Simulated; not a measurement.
## 1T-PdTe2 under 1T-SrCl2, AB: gap against applied field, fitted and tested on a withheld row

System: 1T-PdTe2 under 1T-SrCl2, AB, 2 Te, 1 Pd, 2 Cl and 1 Sr in the cell. Cell as run: a = 4.113, b = 4.113, c = 26.861 Å, angles 90.0, 90.0, 120.0°, 6 atoms. From the study “Stack of 1T-PdTe2 under 1T-SrCl2, shifted by a third of the diagonal in a perpendicular field”.

Method: plane-wave DFT, PBE-D3(BJ), built-in PAW; response to a field along the normal, atoms held. The program's warnings: xc potential rough in thin density. Semilocal functionals give gaps that are too small, and excitons are not included. The field series itself is without spin-orbit coupling.

The smaller of the gaps on the path and on the k-mesh, counted as 0 under 0.03 eV.

Results; the value marked ? is withheld:

```tsv
applied field (V/Å)	gap (eV)
-0.3	0.3279
-0.1	0.3293
0	0.3300
0.1	?
0.5	0.3349
```

Q: Fit the rows given and predict the gap at applied field = 0.1 V/Å.

**Law.** A field shifts band edges to first order where they sit on different layers and to second order through mixing, so the gap is fitted as a parabola in the field. In symbols, E_g = c0 + c1 F + c2 F², with gap in eV.

**Fit.** Least squares on 4 rows gives c0 = 0.330033, c1 = 0.0080709 and c2 = 0.0033187.

```tsv
applied field (V/Å)	computed	fit	computed − fit
-0.3	0.3279	0.32791	-0.00001
-0.1	0.3293	0.32926	0.00004
0	0.3300	0.33003	-0.00003
0.5	0.3349	0.33490	0.00000
```

The linear term is 0.00807 eV per V/Å and the quadratic one 0.00332 eV per (V/Å)².

**Prediction.** At applied field = 0.1 V/Å the law predicts 0.33087 eV. The computed value is 0.3309 eV, within one unit of its last digit of the prediction. The row lies between fitted rows, so this is an interpolation.

Measured cost of this study's runs, whether or not they are used above (PBE-D3(BJ), SrTe2PdCl2, 6 atoms, k-mesh 12×12×1, cutoff 420 eV), all on 4 threads of AMD EPYC 9R14 (Zen 4), shared host:

| run | runs | wall time |
| --- | --- | --- |
| SCF, bands and DOS | 2 | 19 to 21 s each |
| SCF and bands | 3 | 13 s each |

[Logs are printed without paths, hosts, clocks, repeated set-up lines and the standing remarks that a program may print on its own settings, such as how far it seeks lower states.]

[Hosts, paths, dates, database ids (printed as entryN), source tags and the programs' standing remarks are cut or masked in the printed files.]

[Maps of the electrostatic potential energy from the program leave out the sawtooth potential of an applied field or a dipole correction, so their vacuum need not be flat; planar profiles and work functions include it.]
